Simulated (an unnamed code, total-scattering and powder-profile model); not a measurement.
# Cell from a noisy scan: Co2BiB2C

Simulated profile: kinematic lines, pseudo-Voigt shape with a Gaussian part from the instrument and a Lorentzian part 0.9λ/(D cos θ) + 4ε tan θ from the sample; no absorption or asymmetry.

Set-up: neutrons of λ = 1.494 Å (absorption by B left out); 5° to 80° in steps of 0.05°; instrument width H² = U tan²θ + V tan θ + W with U = 0.154, V = -0.0999, W = 0.174 deg²; strongest peak 10000 counts, Poisson noise, background 1 % of it at low angle. The phase is pure Co2BiB2C. A made-up structure: cell and coordinates come from a PBEsol relaxation of a made-up starting structure. Peaks picked from the smoothed scan:

```csv
2θ (°),height,FWHM (°)
17.109,16.4,0.445
25.351,12.0,0.457
33.930,84.0,0.444
34.639,15.6,0.192
35.397,53.4,0.402
38.242,85.7,0.447
48.734,92.5,0.449
52.024,7.7,0.415
53.032,15.6,0.461
55.731,5.5,0.458
61.653,38.4,0.761
64.478,100.0,0.464
68.174,6.7,0.489
71.404,47.0,0.471
73.073,11.6,0.472
74.897,33.6,0.473
77.167,1.6,0.499
```

Picked widths are read at half the prominence, so those of peaks with close neighbours or at the end of the range are artefacts.

**Task.** Index the well-separated peaks and refine the cell.

On tetragonal axes (1/d² = (h² + k²)/a² + l²/c²) the peaks free of neighbours at other d are 17.109° = 002, 25.351° = 101, 38.242° = 112, 48.734° = 200, 52.024° = 202, 53.032° = 006, 55.731° = 211, 64.478° = 116, 68.174° = 107, 71.404° = 220. Least squares on the picked positions gives a = 3.6205 Å, c = 10.0368 Å, r.m.s. 0.0101° in 2θ. The other picked peaks are weak, overlap or lie at the end of the range, and are left out of the fit.

The simulation used a = 3.6205 Å, c = 10.0363 Å in I4/mmm, with crystallites of 100 nm; 22 lines above 0.2 % of the strongest lie in the range and 17 maxima were picked. The fitted edges miss the true ones by up to 0.0005 Å.

All indices obey h+k+l=2n, so the lattice is body-centred (I). The space group sets no further condition on zones or rows. Absences alone leave I4, I-4, I4/m, I422, I4mm, I-4m2, I-42m and I4/mmm; intensities must choose among them.

The run (unnamed code, cell relaxation, PBEsol, spin-polarised, Co2BiB2C, 6 atoms, k-mesh 10×10×10, cutoff 420 eV) took 46 s on 4 threads of Intel Xeon Platinum 8581C at 2.30GHz (Emerald Rapids), shared host.

[Logs are printed without paths, hosts, clocks, repeated set-up lines and the standing remarks that a program may print on its own settings, such as how far it seeks lower states.]

[A formula made up here can match a known compound.]
